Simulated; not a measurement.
# Generalised stacking fault on (110) of a LiCl-LiBr solid solution (56 atoms) in motion, part 2 of 2

How do the atoms of generalised stacking fault on (110) of a LiCl-LiBr solid solution (56 atoms) move, and what local order do they keep?

Kohn-Sham DFT, PBE, PAW (set soft_2), plane waves.

The cell: 28 Li, 10 Br and 18 Cl. The cell is under 6 Å thick along one periodic direction. The host structure and its lattice constant were typed by rule, without a check against the phase diagram.

So far. Step 3 (Dynamics started at 300 K): Over the second half of 86 fs the temperature averages 215 K, rising from about 194 to 247 K (means over the first and last quarter of that half). From first frame to last Li has the largest mean square displacement, 0.095 Å² at the end; the farthest move is 0.58 Å. The mean temperature of 215 K lies well off the 300 K of the input, so the thermostat hasn't yet brought the run to equilibrium. The run spans 0.09 ps, too short for its means to be equilibrium values.

## (4) Structure statistics late in the run

The g(r) is a mean over the second half; what follows it is taken at the last frame.

Bonds before and after, by the cutoffs listed below:

```
 pair  bonds before  bonds after  mean before (Å)  mean after (Å)  spread before (Å)  spread after (Å)
Li-Br            59           57            2.640           2.666              0.120             0.147
```

Density 2.63 g/cm³, 18.40 Å³ an atom.

Mean of 16 frames. g(r), total and by pair (bins of 0.2 Å):

```
r (Å)  total  Li-Li  Li-Cl  Li-Br  Cl-Cl  Cl-Br  Br-Br
 2.20   0.16   0.00   0.50   0.00   0.00   0.00   0.00
 2.40   1.57   0.00   4.01   1.59   0.00   0.00   0.00
 2.60   2.59   0.00   4.89   5.73   0.00   0.00   0.00
 2.80   1.46   0.00   2.40   3.88   0.00   0.00   0.00
 3.00   0.45   0.00   1.06   0.58   0.00   0.00   0.00
 3.20   0.15   0.43   0.12   0.00   0.00   0.00   0.00
 3.40   0.61   1.72   0.00   0.12   0.93   0.55   0.00
 3.60   2.42   4.08   0.00   0.23   5.12   5.85   4.94
 3.80   2.19   3.69   0.00   0.00   5.58   4.24   6.16
 4.00   0.77   1.96   0.03   0.03   1.22   0.87   1.21
 4.20   0.46   0.57   0.53   0.49   0.05   0.29   0.69
 4.40   0.90   0.12   1.65   1.65   0.08   0.30   0.21
 4.60   1.06   0.07   2.16   1.95   0.00   0.00   0.00
 4.80   0.51   0.13   0.92   1.04   0.00   0.00   0.00
 5.00   0.36   0.41   0.26   0.40   0.25   0.68   0.00
 5.20   0.97   1.74   0.07   0.06   2.38   1.41   2.96
 5.40   0.41   0.55   0.28   0.24   0.58   0.58   0.56
 5.60   0.94   0.23   1.85   1.58   0.07   0.01   0.00
 5.80   1.76   0.14   3.29   3.70   0.00   0.05   0.00
 6.00   1.77   0.69   3.21   2.79   0.12   0.38   0.43
 6.20   1.22   1.59   1.01   1.01   1.40   1.11   1.46
 6.40   1.77   2.62   0.28   0.37   3.83   4.04   3.28
 6.60   1.21   2.12   0.15   0.27   2.55   2.25   2.01
 6.80   0.38   0.93   0.04   0.07   0.26   0.69   0.43
 7.00   0.17   0.49   0.01   0.01   0.16   0.14   0.35
 7.20   0.34   0.68   0.02   0.00   0.52   0.77   0.56
 7.40   0.80   1.29   0.17   0.19   1.69   1.37   1.89
 7.60   0.86   0.69   0.95   1.03   0.79   0.81   0.61
```

Bonds by pair of elements; cutoffs follow the first minimum of g(r), held within bounds set by covalent radii, and pairs that aren't listed don't count as bonded:

```
pair A-B  cutoff (Å)  bonds  mean length (Å)  spread (Å)  shortest (Å)  B about A  A about B
   Li-Cl        3.06    105             2.62       0.198          2.24       3.75       5.83
   Li-Br        3.23     57             2.67       0.147          2.32       2.04        5.7
```

The cutoff for Li-Cl falls short of the minimum of g(r), so counts run low and odd coordinations can be artefacts.

How many atoms have how many bonded neighbours:

```
element  mean  5   6
     Br   5.7  3   7
     Cl  5.83  3  15
     Li  5.79  6  22
```

Bond angles, per cent of each kind in bins of 5°:

```
angle (°)  Li-Cl-Li  Cl-Li-Cl  Br-Li-Cl  Li-Br-Li  Br-Li-Br
    70–75       0.8       1.2       1.2       0.7       0.0
    75–80       4.7       2.9       2.4       3.0       3.9
    80–85      10.6      11.8      11.2       9.6      15.7
    85–90      21.6      23.5      32.0      23.7      25.5
    90–95      23.5      20.6      20.1      26.7      21.6
   95–100      14.1      14.1      11.2      11.1       7.8
  100–105       3.9       1.8       1.2       3.0       0.0
  105–110       0.4       3.5       0.6       0.7       2.0
  110–115       0.4       0.0       0.6       1.5       0.0
  115–120       0.0       0.6       0.6       0.0       0.0
  120–125       0.0       0.0       0.0       0.0       0.0
  125–130       0.0       0.0       0.0       0.0       0.0
  130–135       0.0       0.0       0.0       0.0       0.0
  135–140       0.0       0.0       0.0       0.0       0.0
  140–145       0.0       0.0       0.0       0.0       0.0
  145–150       0.0       0.0       0.6       0.0       0.0
  150–155       0.8       0.6       0.6       0.7       0.0
  155–160       1.6       2.9       0.6       0.7       0.0
  160–165       2.4       1.8       3.0       5.2       3.9
  165–170       5.1       6.5       4.1       4.4      11.8
  170–175       5.1       4.7       8.3       5.2       7.8
  175–180       5.1       3.5       1.8       3.7       0.0
```

Bond angles (no mean is given where the spread exceeds 20°):

```
   angle  count  mean (°)  spread (°)
Li-Cl-Li    255         -           -
Cl-Li-Cl    170         -           -
Br-Li-Cl    169         -           -
Li-Br-Li    135         -           -
Br-Li-Br     51         -           -
```

Bond length by coordination (bonds to H left out):

```
element  coordination  atoms  mean bond length (Å)
     Br             5      3                  2.60
     Br             6      7                  2.69
     Cl             5      3                  2.58
     Cl             6     15                  2.62
     Li             5      6                  2.61
     Li             6     22                  2.64
```

## (5) Single point at the last frame

The last frame is solved again with fuller output, to read the electronic structure of a thermally displaced geometry.

Input file input.yaml:

```yaml
crystal:
  lattice:
    - [7.44767, 0.0, 0.0]
    - [0.0, 5.2663, 0.0]
    - [0.62061, 0.0, 26.26686]
  atoms:
    - { symbol: Li, position: [0.89922, 0.9819, 0.98443] }
    - { symbol: Br, position: [0.76643, 0.00067, 0.0745] }
    - { symbol: Li, position: [0.99384, 0.01532, 0.13961] }
    - { symbol: Cl, position: [0.72369, 0.9991, 0.21365] }
    [... 46 atom lines left out ...]
    - { symbol: Li, position: [0.68722, 0.553, 0.63552] }
    - { symbol: Br, position: [0.43958, 0.47609, 0.71169] }
    - { symbol: Li, position: [0.7155, 0.49258, 0.78362] }
    - { symbol: Br, position: [0.41337, 0.52111, 0.84946] }
    - { symbol: Li, position: [0.69219, 0.45245, 0.92606] }
    - { symbol: Br, position: [0.43564, 0.46794, 0.98741] }
kpoints:
  mp_grid: { grid: [2, 3, 1] }
hamiltonian:
  xc: pbe
scf:
  occupations: { method: fermi_dirac, width: 0.05 }
output:
  forces: true
  stress: true
  populations: intrinsic
  dos:
    method: { smearing: { sigma: 0.08 } }
    de: 0.1
    projected: { site_lists: { Br: [Br], Cl: [Cl], Li: [Li] } }
  eigenvalues: true
  write_density: true
  write_potential: true
  volumetric_format: npy
  elf: true
```

Run with:

```sh
dft run input.yaml --threads 4 --pin off --max-ram 8192MiB --backend cpu --events-out ev --progress --plain --runs-dir out
```

Numbers of over 12 decimals in the logs are rounded to 6 here.

Log:

```text
[...]
Crystal: 56 atoms, lattice volume = 1030.230 Å³
Basis set: ecut = 420 eV, 20159 PW (Γ), exchange–correlation on 100×72×360 points (8 copies of the dense FFT grid, shifted against one another)
Bands: 196, of which v1, the nominal top of the filled ones, is band 140 counted from 1 (139 counted from 0)
Symmetry: 1 space group operations
[...]
k-points: 4 of 6 (time reversal used)
[...]
SCF iter   1: F=—  HF=-53087.843354 eV  |F-HF|=—  |Δ(HF+E_count)|=         —  Δρ=4.54e-4  dr2=5.47e-3  ethr=1.77e-3  ⟨swp⟩=10.2  Hψ=4234  notcnv=0  defer=101
[...]
SCF iter   7: F=-53087.839581 eV  HF=-53087.839581 eV  |F-HF|=2.25e-8  |Δ(HF+E_count)|=   2.02e-7  Δρ=1.50e-6  dr2=4.94e-8  ethr=3.57e-11  ⟨swp⟩=22.2  Hψ=7318  notcnv=0
SCF 1 converged in 7 iterations: F = -53087.839581 eV  dr2 = 4.94e-8
[...]
SCF converged after 7 iterations
Free energy (F): -53087.839581 eV
[...]
Internal energy: -53087.839581 eV  (E = F + TS)
E sigma→0 (E₀):  -53087.839581 eV
Fermi energy:    4.763538 eV
[...]
--- Forces (eV/Å), atoms counted from 1 ---
  atom   1  Li     0.04185924     0.02675400    -0.31043365
  atom   2  Br    -0.18392155    -0.04435603    -0.46724069
  atom   3  Li     0.13675128    -0.10872014     0.47173738
  atom   4  Cl     0.22406009    -0.02788670     0.12485660
  atom   5  Li     0.01499568     0.04381368    -0.11447748
  atom   6  Cl     0.31505058    -0.16503418    -0.25174057
  atom   7  Li     0.08300691    -0.00243641     0.08185673
  atom   8  Cl     0.06959956     0.00915820     0.11050619
  atom   9  Li     0.00116306     0.03554406    -0.21536050
  atom  10  Cl     0.01414382    -0.02431732    -0.14588136
  atom  11  Li     0.39903844     0.08224557    -0.32394907
  atom  12  Cl    -0.42545679     0.02008355    -0.11899825
  atom  13  Li     0.19195834     0.34309503     0.41376718
  atom  14  Cl     0.45001896    -0.40548183     0.39794876
[...]
atom  55  Li    -0.03872837     0.20284906    -0.39249146
  atom  56  Br    -0.20044506     0.54805198     0.52129219
  max |Σ_I F_I| component: 1.06e-4 eV/Å
--- Stress (GPa, compression-positive) ---
        1.637900       0.036146       0.066294
        0.036146       1.618692       0.013841
        0.066293       0.013841       1.357814
  P = ⅓ Tr σ = 1.5381 GPa (15.381 kbar)
--- Band table (eV) ---
[...]
--- intrinsic populations: 56 sites ---
  site symbol       q [e]
     0     Li      2.3202
     1     Br      7.6206
     2     Li      2.3501
[...]
55     Br      7.6202
  spilling = 0.000000 (of n_electrons = 280.000000)
```

It took 51 s on 4 threads of Arm Neoverse V2, shared host; peak memory 2.9 GiB.

Read from the output:

```yaml
free_energy: -53087.8396 eV
free_energy_per_atom: -947.9971 eV/atom
scf_cycles: 7
pressure: 1.538 GPa
r_m_s_force_component: 0.2558 eV/Å
longest_force: 0.9663 eV/Å
fermi_energy: 4.764 eV
spacing_of_highest_filled_and_lowest_empty_level: 5.183 eV
```

Length of the force by element:

```
element  coordination  atoms  mean length of the force (eV/Å)  spread   least   most
     Br           all     10                            0.538   0.242  0.0733  0.966
     Cl           all     18                            0.433   0.181   0.131  0.807
     Li           all     28                            0.308   0.178   0.081  0.755
```

Intrinsic-atomic-orbital charges by element:

```
element  coordination  atoms  mean charge (e)  spread   least    most
     Br           all     10           -0.614  0.0069  -0.624  -0.603
     Cl           all     18           -0.690   0.005  -0.699  -0.681
     Li           all     28            0.663  0.0155   0.633   0.692
```

States in the cell by windows of 1 eV, zero at the Fermi level; the larger projections on atomic orbitals stand beside the total:

```
from (eV)  to (eV)  total  Cl p  Br p  Li s
      -14       -7    0.0   0.0   0.0   0.0
       -7       -6    0.1   0.1   0.0   0.0
       -6       -5   44.3  29.3  11.1   3.3
       -5       -4   49.6  35.0  12.1   1.4
       -4       -3   62.2  35.8  25.1   0.5
       -3       -2   11.7   3.0   8.6   0.0
       -2        2    0.0   0.0   0.0   0.0
        2        3    0.5   0.0   0.0   0.3
        3        4   12.3   0.4   0.3   4.7
        4        5   34.5   0.8   0.5  12.2
```

The curve was stored every 0.100 eV, coarse against its broadening of 0.08 eV, so these counts are rough.

Between -26 and -14 eV lie 56 more states.

The stored curve holds about 224 of the 280 electrons; the rest, give or take the few that broadening carries across the Fermi level, lie in deeper levels below its range.

The levels nearest the highest filled one (over half full), pooled over k-points and spins:

```
level less the highest filled one (eV)  occupation
                                -0.170           2
                                -0.146           2
                                -0.144           2
                               -0.0758           2
                               -0.0442           2
                                     0           2
                                  5.18           0
                                  5.58           0
                                  5.75           0
                                  5.76           0
                                  5.89           0
                                  5.95           0
```

Valence density in the ca plane at fractional y = 0.010, with atoms of Li and Br and Cl within 0.2 Å of it. It is the smooth field of the valence electrons, not physical close to the nuclei.

Ten steps, logarithmic in the rise over the least value, from '0' (0.0 e/Å³) to '9' (5.9 e/Å³), each cell a mean:
```
02786111111159951010000210011112551000110256
02897111100048851111015761011115983000000499
21464122221003322333226972223324773111111378
32111245542100124565423652455542321234332133
53112467764200135777642123567753112456653100
53112576675310146747642114675664213577764200
53112576575310136767642113675664213575675210
42112467765210135676531013567753113577764200
22442345553200013454320001345532112456653100
15884123321122001222100000122221001234432100
05884001111488300000001441001102662111111145
11441000000599401111005983001014995101111389
21000011111266212333215884122223884112322389
31000133432111134565322442344432331235554345
42001356654210246777531113566653111356775421
42102467775311246647631013676764211367576420
42102476576311246767631013676664211367566420
31002467775310135676421013567764101256775310
21001356664211123444310001355542100134554210
10232234432126621222100000123321100012222110
```
Columns run along c (16.0 Å, from fractional 0.39 to 1.00 of the cell), rows up along a (7.4 Å). Atoms in or near the plane, at fractional coordinates: Li at (0.98, 0.90), Li at (0.43, 0.93), Cl at (0.50, 0.68), Li at (0.58, 0.95), Cl at (0.64, 0.70), Cl at (0.78, 0.69), Cl at (0.91, 0.66), Li at (0.99, 0.39), Li at (0.42, 0.49), Cl at (0.50, 0.16), Li at (0.56, 0.42), Cl at (0.64, 0.20), Li at (0.72, 0.39), Cl at (0.78, 0.18) and more.

Electrostatic potential energy in the ca plane at fractional y = 0.010, with atoms of Li and Br and Cl within 0.2 Å of it. With pseudopotentials it is smooth inside the atoms' cores, unlike the true potential.

Ten even steps from '0' (-49 eV) to '9' (8 eV), each cell a mean:
```
99999743589999997447999999853479999998789999
99999865789999997436999999864579999985468999
99899988899999998668999999987799999985458999
85458999999766899889988899999998778987678887
61015999998312599999853479999996224899898632
51005999997100389999720049999984001699998400
73126999997301489999720038999994002799998400
97679999999745799999852269999997436899999732
99999988899999997679987899999999989999999988
99999974579999985358999999878999999999999999
99999963369999985358999998545899999997678999
99999975579999997678999998534799999985358999
99899998899999999999999999756899999985358999
85468999997436899999999999988998778997678988
62026999984001699999976689999984125899999754
61015999982000499999841159999972002899999510
73237999983000699999720038999983003899999500
98779999997435899999831148999997447999999732
99999988899989999999975589998999899999999987
99999854689999998778999999975689999999999999
```
Columns run along c (16.0 Å, from fractional 0.19 to 0.80 of the cell; values clipped at the 3rd and 97th percentile), rows up along a (7.4 Å). Atoms in or near the plane, at fractional coordinates: Cl at (0.21, 0.72), Li at (0.28, 0.97), Cl at (0.36, 0.70), Li at (0.43, 0.93), Cl at (0.50, 0.68), Li at (0.58, 0.95), Cl at (0.64, 0.70), Cl at (0.78, 0.69), Cl at (0.21, 0.22), Li at (0.29, 0.47), Br at (0.35, 0.21), Li at (0.42, 0.49), Cl at (0.50, 0.16), Li at (0.56, 0.42) and more.

Mean intrinsic-atomic-orbital charges: Br -0.61, Cl -0.69, Li +0.66 e. The largest share in the top eV of filled states is Br p (55 % of the projected weight), and in the lowest eV of empty states Li s (71 % of the projected weight).

The surroundings of Br48, which bears the longest force, nearest first, numbered as they follow in the input and with coordinates relative to it.

```
atom      x      y      z  distance (Å)  bonds  intrinsic-atomic-orbital charge (e)     Fx     Fy  Fz (eV/Å)
Br48   0.00   0.00   0.00          0.00      6                                -0.60  -0.66  -0.30      -0.64
Li49   1.75  -0.26   1.61          2.39      6                                 0.65   0.09  -0.05       0.75
Li35  -1.82   0.06   1.79          2.55      6                                 0.66  -0.19  -0.11       0.23
Li21   0.02  -2.60  -0.15          2.61      5                                 0.66  -0.12  -0.13       0.13
Li21   0.02   2.67  -0.15          2.67      5                                 0.66  -0.12  -0.13       0.13
Li33  -2.02  -0.53  -1.78          2.74      6                                 0.63   0.06   0.69      -0.16
Li47   1.83  -0.22  -2.16          2.84      6                                 0.66  -0.01  -0.03       0.07
 Cl8   1.52   2.47   1.75          3.39      6                                -0.70   0.07   0.01       0.11
Cl50  -0.04  -0.18   3.53          3.54      6                                -0.69  -0.37   0.01       0.18
 Cl6   1.60   2.52  -1.90          3.54      6                                -0.69   0.32  -0.17      -0.25
```

The column of bonds counts only the pairs Li-Cl within 3.06 Å, Li-Br within 3.23 Å; other neighbours, such as metal atoms beside each other in a compound, aren't counted, and periodic images can show an atom twice.

## (6) Other settings

Changed here: basis.precision = "f64", basis.xc_grid = 1, kpoints.mp_grid.grid = [1, 2, 1] and scf.eigensolver.kind = "davidson".

input.yaml, the sections that differ from step 5:

```yaml
kpoints:
  mp_grid: { grid: [1, 2, 1] }
scf:
  occupations: { method: fermi_dirac, width: 0.05 }
  eigensolver: { kind: davidson }
output:
  forces: true
  stress: true
  populations: true
  dos:
    method: { smearing: { sigma: 0.1 } }
    de: 0.1
    projected: { site_lists: { Br: [Br], Cl: [Cl], Li: [Li] } }
  eigenvalues: true
basis:
  precision: f64
  xc_grid: 1
# crystal, hamiltonian: as in step 5
```

Log:

```text
[...]
Crystal: 56 atoms, lattice volume = 1030.230 Å³
Basis set: ecut = 420 eV, 20159 PW (Γ)
Bands: 196, of which v1, the nominal top of the filled ones, is band 140 counted from 1 (139 counted from 0)
Symmetry: 1 space group operations
[...]
k-points: 2
[...]
SCF iter   1: F=—  HF=-53085.349596 eV  |F-HF|=—  |Δ(HF+E_count)|=         —  Δρ=2.24e-3  dr2=5.63e-2  ethr=1.77e-3  ⟨swp⟩=17.0  Hψ=2185  notcnv=0
[...]
SCF iter   6: F=-53085.351044 eV  HF=-53085.351044 eV  |F-HF|=3.46e-8  |Δ(HF+E_count)|=   9.21e-7  Δρ=2.70e-6  dr2=9.31e-8  ethr=4.43e-10  ⟨swp⟩=4.0  Hψ=876  notcnv=0
SCF 1 converged in 6 iterations: F = -53085.351044 eV  dr2 = 9.31e-8
  Residual-converged pass: ⟨swp⟩=3.0  Hψ=924  notcnv=0  max |occ|·‖R‖ = 4.7e-6 eV (tolerance 6.7e-6 eV)  dr2=9.51e-8  dr2_onsite=2.26e-9  max |Δocc| = 0.0e0
[...]
SCF converged after 6 iterations
Free energy (F): -53085.351044 eV
[...]
Internal energy: -53085.351044 eV  (E = F + TS)
E sigma→0 (E₀):  -53085.351044 eV
Fermi energy:    4.784562 eV
[...]
--- Forces (eV/Å), atoms counted from 1 ---
  atom   1  Li     0.03697693     0.02588879    -0.31342085
  atom   2  Br    -0.13845543    -0.03011137    -0.45278005
  atom   3  Li     0.14225832    -0.11388498     0.42079142
  atom   4  Cl     0.23427799    -0.00488677     0.13198580
  atom   5  Li     0.02422593     0.04289958    -0.12207668
  atom   6  Cl     0.32002021    -0.13755401    -0.18432833
  atom   7  Li     0.07270350     0.01130314     0.09902193
  atom   8  Cl     0.06111532     0.04452325     0.07394341
  atom   9  Li     0.00431125     0.04072129    -0.19273937
  atom  10  Cl     0.03326218    -0.04625559    -0.11494624
  atom  11  Li     0.39499520     0.08248172    -0.32546298
  atom  12  Cl    -0.40569024    -0.01939842    -0.11072056
  atom  13  Li     0.18759120     0.34345755     0.38826385
  atom  14  Cl     0.47829496    -0.36061490     0.33992462
[...]
atom  55  Li    -0.03903645     0.20521808    -0.33743202
  atom  56  Br    -0.21142875     0.50548160     0.49669698
  max |Σ_I F_I| component: 4.63e-3 eV/Å
--- Stress (GPa, compression-positive) ---
        4.705720       0.042124       0.073348
        0.042124       1.230044       0.013035
        0.073348       0.013035       1.153367
  P = ⅓ Tr σ = 2.3630 GPa (23.630 kbar)
--- Band table (eV) ---
[...]
--- Löwdin populations: 56 sites ---
  site symbol       q [e]
     0     Li      2.3070
     1     Br      7.5662
     2     Li      2.3368
[...]
55     Br      7.5703
  spilling = 0.006205 (of n_electrons = 280.000000)
```

Run time: 18 s. Hardware: 4 threads; peak memory 2.2 GiB.

Forces differ from those of the single point at the last frame by 32 meV/Å r.m.s., 12 % of their size; the energy by +44 meV/atom, the pressure by +0.82 GPa and the gap by -0.022 eV.

## (7) Summary of results

* mean temperature, second half: 214.8 K
* temperature swing, second half: 22.31 K
* free energy per atom: -947.9971 eV/atom
* density: 2.63 g/cm³
* pressure: 1.538 GPa
* r.m.s. force component: 0.2558 eV/Å
* gap (highest filled to lowest empty level): 5.183 eV
* wall time of the 4 DFT runs: 8.1 min

**Reading.** Over the second half of 86 fs the temperature averages 215 K, rising from about 194 to 247 K (means over the first and last quarter of that half). The mean temperature of 215 K lies well off the 300 K of the input, so the thermostat hasn't yet brought the run to equilibrium. The run spans 0.09 ps, too short for its means to be equilibrium values. Between filled and empty levels lie 5.18 eV on the run's k-points; the mesh holds the band edges only if they fold onto it, so the gap at this level can be narrower or closed, while semilocal functionals tend to narrow gaps against experiment.

**Limits.** The dynamics ran on a 1×2×1 mesh and the single point on 2×3×1, so their forces and energies differ by that too. The pressure of 1.5 GPa is that of one thermal frame at a volume set beforehand, without the kinetic term.

[Logs are printed without paths, hosts, clocks, repeated set-up lines and the standing remarks that a program may print on its own settings, such as how far it seeks lower states.]

[Hosts, paths, dates, database ids (printed as entryN), source tags and the programs' standing remarks are cut or masked in the printed files.]
